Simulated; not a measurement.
**BeSe (model cell, started as CsCl type): a soft mode frozen in**

Aim: this structure of BeSe (model cell, started as CsCl type) is to be tested for unstable modes, and one is followed downhill.

Program: an electronic-structure code. Level of theory: DFT PBEsol, scalar-relativistic, plane waves, PAW; PAW set soft_1. Results are calculated unless marked as measured.

The structure was built from a prototype and need not be the compound's stable phase.

### 1. The structure

Symmetry: Pm-3m, No. 221, cubic system. The conventional cell has a = 3.066 Å, b = 3.066 Å, c = 3.066 Å, α = 90.00°, β = 90.00°, γ = 90.00°. Nearest to Be lie 8 Se at 2.65 Å. Se has 8 Be at 2.65 Å nearest. Farther neighbours and most contacts between anions are not listed.

Coordinates:

```cif
data_structure
_symmetry_space_group_name_H-M 'Pm-3m'
_symmetry_Int_Tables_number 221
_cell_length_a 3.0657
_cell_length_b 3.0657
_cell_length_c 3.0657
_cell_angle_alpha 90.000
_cell_angle_beta 90.000
_cell_angle_gamma 90.000
_cell_volume 28.81
loop_
_atom_site_label
_atom_site_type_symbol
_atom_site_symmetry_multiplicity
_atom_site_Wyckoff_symbol
_atom_site_fract_x
_atom_site_fract_y
_atom_site_fract_z
_atom_site_occupancy
Be1 Be 1 a 0.00000 0.00000 0.00000 1
Se1 Se 1 b 0.50000 0.50000 0.50000 1
```

### 2. Response at finite wavevector

The cell comes from relaxations at this level that are not shown. Stability and thermal properties need the whole zone. Linear response on a 4×4×4 q mesh gives force constants as far as a supercell of that size would.

input.yaml

```yaml
crystal:
  lattice:
    - [3.0656535084, 0.0, 0.0]
    - [0.0, 3.0656535084, 0.0]
    - [0.0, 0.0, 3.0656535084]
  atoms:
    - { symbol: Be, position: [0.0, 0.0, 0.0] }
    - { symbol: Se, position: [0.5, 0.5, 0.5] }
kpoints:
  mp_grid: { grid: [16, 16, 16] }
hamiltonian:
  xc: pbesol
  pseudopotentials: { kind: paw, paw: { folder: soft_1 }, xc_functional: pbe }
scf:
  occupations: { method: methfessel_paxton, width: 0.2 }
output:
  eigenvalues: true
phonons:
  method: dfpt
  qmesh: [4, 4, 4]
  temperatures: { t_max: 1000, t_step: 50 }
  qpath:
    path:
      - [[0.0, 0.0, 0.0], [0.0, 0.5, 0.0], [0.5, 0.5, 0.0], [0.0, 0.0, 0.0], [0.5, 0.5, 0.5], [0.0, 0.5, 0.0]]
      - [[0.5, 0.5, 0.5], [0.5, 0.5, 0.0]]
    npoints: 10
```

Run with:

```
dft run input.yaml --threads 4 --pin off --max-ram 10240MiB --backend cpu --events-out ev --progress --plain --runs-dir out
```

Numbers of over 12 decimals in the logs are rounded to 6 here.

The log of the run:

```text
Engine: dft, x86_64-unknown-linux-gnu
Pseudopotentials: kind: paw
Pseudopotential: Be, paw, valence charge 2, recommended cutoff 420 eV (normal), soft_1/Be.paw
Pseudopotential: Se, paw, valence charge 16, recommended cutoff 420 eV (normal), soft_1/Se.paw
Functional definition: PBEsol
  exchange = pbesol_x
  correlation = pbesol_c
Crystal: 2 atoms, lattice volume = 28.812 Å³
Basis set: ecut = 420 eV, 587 PW (Γ), exchange–correlation on 48×48×48 points (8 copies of the dense FFT grid, shifted against one another)
Bands: 13, of which v1, the nominal top of the filled ones, is band 9 counted from 1 (8 counted from 0)
Symmetry: 48 space group operations
k-points: 165 of 4096
Non-local potential: Be, projectors of the file, l = 0: 2, l = 1: 2, l = 2: 1
Non-local potential: Se, projectors of the file, l = 0: 2, l = 1: 2, l = 2: 3, l = 3: 1
PAW form: soft (Blöchl's): semilocal exchange-correlation on the pseudo side does not see the compensation charge
PAW frozen core: Be, regenerated for the run's functional, and the local potential with it (the file was generated under x = pbe(κ = 0.804, μ = 0.219515), c = pbe(β = 0.066725))
PAW frozen core: Se, regenerated for the run's functional, and the local potential with it (the file was generated under x = pbe(κ = 0.804, μ = 0.219515), c = pbe(β = 0.066725))
PAW one-centre angular grid: Be, 110 points (default); XC on 64 Gauss nodes
PAW one-centre angular grid: Se, 590 points (default); XC on 64 Gauss nodes
Initial density: superposition of atomic densities (chi_scale 0.1, normalization cell, long waves kept (reshape's long-wave potential 0.00 eV rms))
Initial wavefunctions: pseudopotential atomic-orbital guess
Functional: x = pbesol(κ = 0.804, μ = 0.123457), c = pbesol(β = 0.046)
SCF iter   1: F=—  HF=-5513.646141 eV  |F-HF|=—  |Δ(HF+E_count)|=         —  Δρ=1.96e-2  dr2=2.81e-2  ethr=3.10e-3  ⟨swp⟩=5.9  Hψ=11744  notcnv=0
preconditioner: auto → none  [metal: Δε(μ)=0.003 eV  Ē_g=11.005 eV  σ=0.200 eV  W_gap=0.01  n_scr=6 (ndim 8)  ℏωp=19.6 eV  f_vac=0.000  D(μ)=1.11/eV (n_scr^D=6)  sad-step TF]
SCF iter   2: F=—  HF=-5513.645540 eV  |F-HF|=—  |Δ(HF+E_count)|=   6.01e-4  S|Δr|=    0.00e0  Δρ=1.12e-2  dr2=1.09e-2  ethr=1.56e-4  ⟨swp⟩=1.0  Hψ=3465  notcnv=0
SCF iter   3: F=—  HF=-5513.645559 eV  |F-HF|=—  |Δ(HF+E_count)|=   1.89e-5  S|Δr|=    0.00e0  Δρ=1.20e-3  dr2=6.90e-4  ethr=6.05e-5  ⟨swp⟩=2.0  Hψ=2866  notcnv=0
SCF iter   4: F=—  HF=-5513.645171 eV  |F-HF|=—  |Δ(HF+E_count)|=   3.88e-4  S|Δr|=    0.00e0  Δρ=4.70e-4  dr2=6.81e-5  ethr=3.84e-6  ⟨swp⟩=2.0  Hψ=3556  notcnv=0
SCF iter   5: F=—  HF=-5513.645157 eV  |F-HF|=—  |Δ(HF+E_count)|=   1.38e-5  S|Δr|=    0.00e0  Δρ=1.28e-4  dr2=6.81e-6  ethr=3.78e-7  ⟨swp⟩=2.0  Hψ=2578  notcnv=0
SCF iter   6: F=—  HF=-5513.645156 eV  |F-HF|=—  |Δ(HF+E_count)|=   1.30e-6  S|Δr|=    0.00e0  Δρ=4.84e-5  dr2=9.60e-7  ethr=3.79e-8  ⟨swp⟩=1.1  Hψ=2169  notcnv=0
SCF iter   7: F=—  HF=-5513.645155 eV  |F-HF|=—  |Δ(HF+E_count)|=   4.63e-7  S|Δr|=    0.00e0  Δρ=1.26e-6  dr2=3.40e-10  ethr=5.33e-9  ⟨swp⟩=2.0  Hψ=2607  notcnv=0
SCF iter   8: F=—  HF=-5513.645155 eV  |F-HF|=—  |Δ(HF+E_count)|=  1.09e-10  S|Δr|=    0.00e0  Δρ=5.80e-7  dr2=3.37e-11  ethr=1.89e-12  ⟨swp⟩=2.0  Hψ=3686  notcnv=0
SCF iter   9: F=-5513.645155 eV  HF=-5513.645155 eV  |F-HF|=3.64e-12  |Δ(HF+E_count)|=  2.00e-11  S|Δr|=    0.00e0  Δρ=4.33e-8  dr2=7.81e-13  ethr=1.00e-12  ⟨swp⟩=4.8  Hψ=7920  notcnv=0
SCF 1 converged in 9 iterations: F = -5513.645155 eV  dr2 = 7.81e-13
  greatest PAW one-centre occupation: 1.000 electrons in one spin orbital (limit 2), on the Se atom at site 1 (counted from 0), in its partial waves of l = 2
Initial density: read from a saved state, or passed on in memory by an earlier SCF of this step, an earlier step, the calling program or the single point that the run made first
iter 1 solved again at ethr=8.94e-7 eV; its pass at ethr=3.10e-3 eV (dr2=1.61e-4 eV) is discarded
SCF iter   1: F=—  HF=-5513.645155 eV  |F-HF|=—  |Δ(HF+E_count)|=         —  Δρ=1.02e-6  dr2=1.12e-10  ethr=8.94e-7  ⟨swp⟩=2.0  Hψ=16557  notcnv=0
eigensolver tolerance schedule: the retry pair's looser diagonalisation over-reported the residual by 1435348.90 of it (diagonalisation noise at an unbounded share of the residual, at the tolerance the schedule requests for it); recorded, not acted on — ethr = c·dr2/N_el stays at c = 1.0e-1
preconditioner: auto → none  [metal: Δε(μ)=0.013 eV  Ē_g=11.008 eV  σ=0.200 eV  W_gap=0.05  n_scr=6 (ndim 8)  ℏωp=19.6 eV  f_vac=0.000  D(μ)=1.12/eV (n_scr^D=6)]
SCF iter   2: F=—  HF=-5513.645155 eV  |F-HF|=—  |Δ(HF+E_count)|=   3.22e-8  S|Δr|=    0.00e0  Δρ=6.15e-7  dr2=6.15e-11  ethr=1.00e-12  ⟨swp⟩=3.1  Hψ=5026  notcnv=0
SCF iter   3: F=—  HF=-5513.645155 eV  |F-HF|=—  |Δ(HF+E_count)|=  6.00e-11  S|Δr|=    0.00e0  Δρ=3.89e-7  dr2=2.08e-11  ethr=1.00e-12  ⟨swp⟩=2.0  Hψ=3184  notcnv=0
SCF iter   4: F=-5513.645155 eV  HF=-5513.645155 eV  |F-HF|=2.73e-12  |Δ(HF+E_count)|=  1.73e-11  S|Δr|=    0.00e0  Δρ=2.23e-7  dr2=5.49e-12  ethr=1.00e-12  ⟨swp⟩=3.0  Hψ=5067  notcnv=0
SCF 2 converged in 4 iterations: F = -5513.645155 eV  dr2 = 5.49e-12
phonons: the bands overlap, so this run is a metal and interpolates without the dipole-dipole term. If the crystal is really an insulator or semiconductor, its LO-TO splitting is missing
NSCF: frozen V_eff on 165 k-points
NSCF: frozen V_eff on 405 k-points
DFPT response loops at q = (0, 0, 0) (fractional): preconditioner auto → Kerker (q_TF=auto, 2.523 Å⁻¹) (partly filled bands, converged f_vac=0.000); β = 1.00, the filter's whole step (`scf.mixing.beta` (0.50) is not read by the response loops under this deck's `scf.mixing.preconditioner`; to damp them name `kerker` or `kerker_dos`, under which they read `scf.mixing.beta`, and type it under 1.00, their step now; both keys bind the ground state too); Broyden in place of MSR1
NSCF: frozen V_eff on 2592 k-points
DFPT response loops at q = (0, 0, 0.25) (fractional): mixed as the last ones told, above
NSCF: frozen V_eff on 1458 k-points
DFPT response loops at q = (0, 0, -0.5) (fractional): mixed as the last ones told, above
NSCF: frozen V_eff on 4608 k-points
DFPT response loops at q = (0, 0.25, 0.25) (fractional): mixed as the last ones told, above
NSCF: frozen V_eff on 2592 k-points
DFPT response loops at q = (0, 0.25, -0.5) (fractional): mixed as the last ones told, above
NSCF: frozen V_eff on 1458 k-points
DFPT response loops at q = (0, -0.5, -0.5) (fractional): mixed as the last ones told, above
NSCF: frozen V_eff on 4352 k-points
DFPT response loops at q = (0.25, 0.25, 0.25) (fractional): mixed as the last ones told, above
NSCF: frozen V_eff on 4608 k-points
DFPT response loops at q = (0.25, 0.25, -0.5) (fractional): mixed as the last ones told, above
NSCF: frozen V_eff on 2592 k-points
DFPT response loops at q = (0.25, -0.5, -0.5) (fractional): mixed as the last ones told, above
NSCF: frozen V_eff on 810 k-points
DFPT response loops at q = (-0.5, -0.5, -0.5) (fractional): mixed as the last ones told, above
SCF converged after 9 iterations
Stability not checked: this state was not tested for a lower state beside it, because cold or Methfessel-Paxton smearing, or corrected tetrahedra, fill the levels in a way that the test cannot read (fill_not_monotonic; see scf.lower_state_search)
Free energy (F): -5513.645155 eV
Harris-Foulkes:  -5513.645155 eV  (|F-HF|=3.64e-12)
Internal energy: -5513.643316 eV  (E = F + TS)
E sigma→0 (E₀):  -5513.644696 eV
Entropy (-TS):   -0.001839 eV (-0.920 meV/atom)
Fermi energy:    10.422492 eV
--- Per-component energies (eV) ---
  E_band       = -346.714148
  E_kinetic    = 129.103071
  E_local      = -2564.243337  (includes V_loc(G=0)·N_el)
  E_nonlocal   = -348.519756
  E_hartree    = 1369.216408
  E_xc         = -104.271403
  E_vxc        = -110.466727  (∫ρ·V_xc dr)
  E_paw        = -2142.894627  (= ΣΔE_a)
  E_vpaw       = -191.019772  (= ΣTr[D̂ρ^β])
  E_aug_tail   = -0.000390  (compensation charges beyond the density's cutoff)
  E_ewald      = -1853.051266
  E_core_change = 1.017983  (= ΣΔE_core)
  E_smearing   = -0.001839  (= −TS)
  E_closure    = -0.000000  (closes the sum)
  Σ components = -5513.645155   (vs F -5513.645155, Δ=0.00e0)
--- Band table (eV; the first three rows and the last of 165) ---
  k-point 0: bands = [... 5 lower, -5.6862, 8.9194, 8.9194, 8.9194, 11.2861, 15.3972, 15.3972, 19.9204]
  k-point 1: bands = [... 5 lower, -5.6411, 8.3305, 8.9686, 8.9686, 11.5854, 15.4553, 15.8291, 19.7419]
  k-point 2: bands = [... 5 lower, -5.5081, 7.1597, 9.1146, 9.1146, 12.0095, 15.6290, 16.9805, 19.2396]
  k-point 164: bands = [... 5 lower, -0.9190, 6.1128, 6.1128, 6.1128, 9.8553, 9.8553, 9.8553, 13.1082]
--- Phonons (Γ-DFPT): 2 representative perturbations + reference (Σ response iterations 6) ---
  ASR residual: 8.776e-6 → 0.000e0 eV/Å²; symmetrization residual: 4.761e-8 eV/Å²
  ASR residual per site (eV/Å²): 8.78e-6 6.14e-6
  Γ frequencies (cm⁻¹): -231.55 -231.55 -231.55 0.00 0.00 0.00
--- Phonons (arbitrary-q DFPT): 10 irreducible q on the 4×4×4 mesh ---
  q = [0.0000, 0.0000, 0.0000] (star 1, of the zone-centre solve; hermiticity 5.97e-8, symmetrization 2.55e-11): -231.55 -231.55 -231.55 -0.00 -0.00 0.00
  q = [0.0000, 0.0000, 0.2500] (star 6, 4 solved perturbations in 4032 linear systems a pass and spin channel, the states on 1296 of 4096 k-point pairs; hermiticity 8.36e-8, symmetrization 3.61e-12): -195.35 -195.35 -193.89 -37.83 -37.83 114.45
  q = [0.0000, 0.0000, -0.5000] (star 3, 4 solved perturbations in 2268 linear systems a pass and spin channel, the states on 729 of 4096 k-point pairs; hermiticity 1.19e-13, symmetrization 3.86e-13): -176.15 -176.15 -44.28 -44.28 129.69 168.20
  q = [0.0000, 0.2500, 0.2500] (star 12, 4 solved perturbations in 7056 linear systems a pass and spin channel, the states on 2304 of 4096 k-point pairs; hermiticity 6.82e-8, symmetrization 7.85e-13): -237.95 -237.22 -112.38 -84.37 97.27 116.62
  q = [0.0000, 0.2500, -0.5000] (star 12, 6 solved perturbations on 1296 of 4096 k-point pairs; hermiticity 6.50e-8, symmetrization 1.59e-14): -217.40 -208.12 -192.92 -169.27 43.65 149.98
  q = [0.0000, -0.5000, -0.5000] (star 3, 4 solved perturbations in 2268 linear systems a pass and spin channel, the states on 729 of 4096 k-point pairs; hermiticity 3.18e-8, symmetrization 1.08e-13): -294.66 -283.48 -246.45 -246.45 140.07 140.07
  q = [0.2500, 0.2500, 0.2500] (star 8, 2 solved perturbations on 2176 of 4096 k-point pairs; hermiticity 3.41e-7, symmetrization 7.62e-12): -165.49 -165.49 -116.41 -80.70 93.83 93.83
  q = [0.2500, 0.2500, -0.5000] (star 12, 4 solved perturbations in 7056 linear systems a pass and spin channel, the states on 2304 of 4096 k-point pairs; hermiticity 7.94e-8, symmetrization 1.44e-12): -251.31 -233.71 -111.64 101.17 102.62 137.35
  q = [0.2500, -0.5000, -0.5000] (star 6, 4 solved perturbations in 4032 linear systems a pass and spin channel, the states on 1296 of 4096 k-point pairs; hermiticity 3.21e-8, symmetrization 4.06e-13): -150.52 -148.23 -148.23 -136.94 138.26 138.26
  q = [-0.5000, -0.5000, -0.5000] (star 1, 2 solved perturbations on 405 of 4096 k-point pairs; hermiticity 3.62e-12, symmetrization 2.00e-11): 40.45 40.45 40.45 154.69 154.69 154.69
  sum rule: each row above includes the acoustic sum rule's correction from the zone centre's row sums; it moved no ω² by more than (0.51 cm⁻¹)²
  mesh force constants: q→R imaginary residual 2.07e-18; ASR residual 8.776e-6 → 0.000e0 eV/Å²; symmetrization residual 7.105e-15 eV/Å²
  interpolated dispersion: 62 rows × 6 modes
  density of states and harmonic sums: on the 20×20×20 q-mesh, interpolated from the force constants of a 4×4×4 supercell (no non-analytic term)
  largest difference from the sums on the solved wave vectors: F 5.31e-2 eV, S 6.55e-5 and C_V 1.65e-5 eV/K
  zero-point energy: 0.014365 eV/cell   skipped modes (ω ≤ 0): 1050, of them read as no rigid motion or as one in doubt: 1047 (3.731e0 modes/cell left out, lowest -294.66 cm⁻¹)   left out of the sums: 6.22e-1 of the cell's modes: C_V's classical limit lies that fraction below 3 k_B per atom; for a crystal, a wire or a layer, F and S can be off by more, and a phonons.interpolated_qmesh denser along its periods is the remedy for the sampling
```

It took 4 min on 4 threads of Intel Xeon Platinum 8488C (Sapphire Rapids), shared host; peak memory 2.3 GiB.

Reading the cycles: dr2 is the Hartree energy of the density residual (eV), the measure of convergence; HF is the Harris–Foulkes estimate of the energy, which meets the free energy F at convergence.

Numbers from this step:

```yaml
volume_per_atom: 14.41 Å³
gap_on_the_k_mesh: 0 eV
sum_rule_residual_before_enforcement: 8.78e-6 eV/Å²
lowest_frequency_on_the_path: -294.7 cm⁻¹
point_group: m-3m
highest_frequency_on_the_path_or_at_a_solved_wavevector: 168.6 cm⁻¹
highest_optical_mode_at_the_zone_centre_no_lo_to_term: -231.6 cm⁻¹
lowest_optical_zone_centre_mode: -231.6 cm⁻¹
lowest_mode_on_the_q_mesh_acoustic_modes_at_gamma_apart: -294.7 cm⁻¹
```

Frequencies (cm⁻¹) solved at each irreducible wavevector; negative means imaginary. Frequencies by wavevector, by row:

```csv
q in reciprocal lattice units,star,mode 1,mode 2,mode 3,mode 4,mode 5,mode 6
0 0 0,1,-231.6,-231.6,-231.6,0,0,0
0 0 0.25,6,-195.3,-195.3,-193.9,-37.8,-37.8,114.5
0 0 -0.5,3,-176.2,-176.2,-44.3,-44.3,129.7,168.2
0 0.25 0.25,12,-237.9,-237.2,-112.4,-84.4,97.3,116.6
0 0.25 -0.5,12,-217.4,-208.1,-192.9,-169.3,43.6,150
0 -0.5 -0.5,3,-294.7,-283.5,-246.4,-246.4,140.1,140.1
0.25 0.25 0.25,8,-165.5,-165.5,-116.4,-80.7,93.8,93.8
0.25 0.25 -0.5,12,-251.3,-233.7,-111.6,101.2,102.6,137.3
0.25 -0.5 -0.5,6,-150.5,-148.2,-148.2,-136.9,138.3,138.3
-0.5 -0.5 -0.5,1,40.5,40.5,40.5,154.7,154.7,154.7
```

Interpolated from a 4×4×4 q mesh. The phonon branches at the labelled points (cm⁻¹):

```csv
point,branch 1,branch 2,branch 3,branch 4,branch 5,branch 6
Γ,-232,-232,-232,0,0,0
halfway,-195,-195,-194,-38,-38,114
X,-176,-176,-44,-44,130,168
halfway,-217,-208,-193,-169,44,150
M,-295,-284,-246,-246,140,140
halfway,-238,-237,-112,-84,97,117
Γ,-232,-232,-232,0,0,0
halfway,-166,-166,-116,-81,94,94
R,40,40,40,155,155,155
halfway,-251,-234,-112,101,103,137
X,-176,-176,-44,-44,130,168
jump to R,40,40,40,155,155,155
halfway,-150,-148,-148,-137,138,138
M,-295,-284,-246,-246,140,140
```

The phonon branches as a text plot (rows in cm⁻¹):

```
    159 |     ******                         *****    *****
    140 |    *      ******                  *   *** **    *******
    120 |   *  ***    *  ******      **    * *   ***    **
    101 |            *    *  * *       **** *       *      *
     82 |           *         *     *  *   *         * *
     62 |  *      *        **  **    **          *   **
     43 | *                        *     **  ****     *   *
     24 |*         *            **  *       *     *
      5 |***                    ****            *
    -15 |
    -34 |   *              **  *                       **
    -53 |    *****                           *           * **
    -73 |        *            *         *  *       *
    -92 |                    *                   *      *
   -111 |     *   *          *          *           *       *
   -131 |         *       *   *        * **          *       *
   -150 |          *       **               *     *   *      *
   -169 |    *******           *     ** *         *    ***
   -189 |   **    * *               *  * **            *
   -208 |  *       ***   **     *          *       *  *       *
   -227 |***        *** *     *********            ***        **
   -246 |           * ***********                   **          *
   -266 |            **   *                                    *
   -285 |             ****                                      *
         Γ      X      M          Γ            R        X|R     M
```

Symmetry leaves 10 wavevectors to solve. The lowest mode among them, the acoustic zeros apart, lies at q = (0, -0.5, -0.5) and is imaginary, 294.7i cm⁻¹, so the energy falls along it.

### 3. The mode frozen in, largest atomic shift 0 Å

The mode followed lies at q = (0, -0.5, -0.5) with frequency 294.7i cm⁻¹, the softest among the wavevectors solved. At small amplitude the distorted cell has space group no. 129 by a symmetry search on the positions. The undistorted cell that holds it gives the zero of energy on the same k mesh.

System of this step: BeSe (model cell, started as CsCl type). The structure is cubic, space group Pm-3m (No. 221). Conventional cell: a = 3.066 Å, b = 3.066 Å, c = 3.066 Å, α = 90.00°, β = 90.00°, γ = 90.00°. Nearest to Be lie 8 Se at 2.65 Å. Se has 8 Be at 2.65 Å nearest. Farther neighbours and most contacts between anions are not listed.

input.yaml, the sections that differ from step 2:

```yaml
crystal:
  lattice:
    - [-3.0656535084, 0.0, 0.0]
    - [0.0, -3.0656535084, -3.0656535084]
    - [0.0, -3.0656535084, 3.0656535084]
  atoms:
    - { symbol: Be, position: [0.0, 0.5, 0.5] }
    - { symbol: Be, position: [0.0, 0.0, 0.0] }
    - { symbol: Se, position: [0.5, 0.0, 0.5] }
    - { symbol: Se, position: [0.5, 0.5, 0.0] }
kpoints:
  mp_grid: { grid: [14, 10, 10] }
output:
  forces: true
  stress: true
  eigenvalues: true
# hamiltonian, scf: as in step 2
# phonons: removed
```

The log of the run:

```text
[...]
Crystal: 4 atoms, lattice volume = 57.623 Å³
Basis set: ecut = 420 eV, 1139 PW (Γ), exchange–correlation on 48×60×60 points (8 copies of the dense FFT grid, shifted against one another)
Bands: 22, of which v1, the nominal top of the filled ones, is band 18 counted from 1 (17 counted from 0)
Symmetry: 32 space group operations
[...]
k-points: 168 of 1400
[...]
--- Band table (eV; the first three rows and the last of 168) ---
  k-point 0: bands = [... 14 lower, 8.4444, 8.9249, 8.9249, 8.9274, 11.2854, 11.9985, 15.3985, 15.4012]
  k-point 1: bands = [... 14 lower, 8.4826, 8.6394, 8.7214, 8.9905, 11.7093, 11.9270, 15.6012, 15.8226]
  k-point 2: bands = [... 14 lower, 7.6323, 7.9523, 9.1774, 9.5000, 11.7055, 12.4794, 16.2097, 16.6882]
  k-point 167: bands = [... 14 lower, 3.7639, 3.7639, 8.4465, 8.4465, 11.9938, 11.9938, 17.3218, 17.3218]
[key lines of the parts left out:]
SCF converged after 7 iterations
Free energy (F): -11027.298622 eV
Fermi energy:    10.437296 eV
P = ⅓ Tr σ = 0.1474 GPa (1.474 kbar)
```

Elapsed: 1.8 s, on 4 threads; peak memory 0.51 GiB.

Numbers from this step:

```yaml
pressure: 0.1474 GPa
energy_from_the_undistorted_cell: 0 meV/atom
```

The run ends at a pressure of 0.15 GPa.

(Continued in part 2 of 3.)

[Logs are printed without paths, hosts, clocks, repeated set-up lines and the standing remarks that a program may print on its own settings, such as how far it seeks lower states.]

[Hosts, paths, dates, database ids (printed as entryN), source tags and the programs' standing remarks are cut or masked in the printed files.]
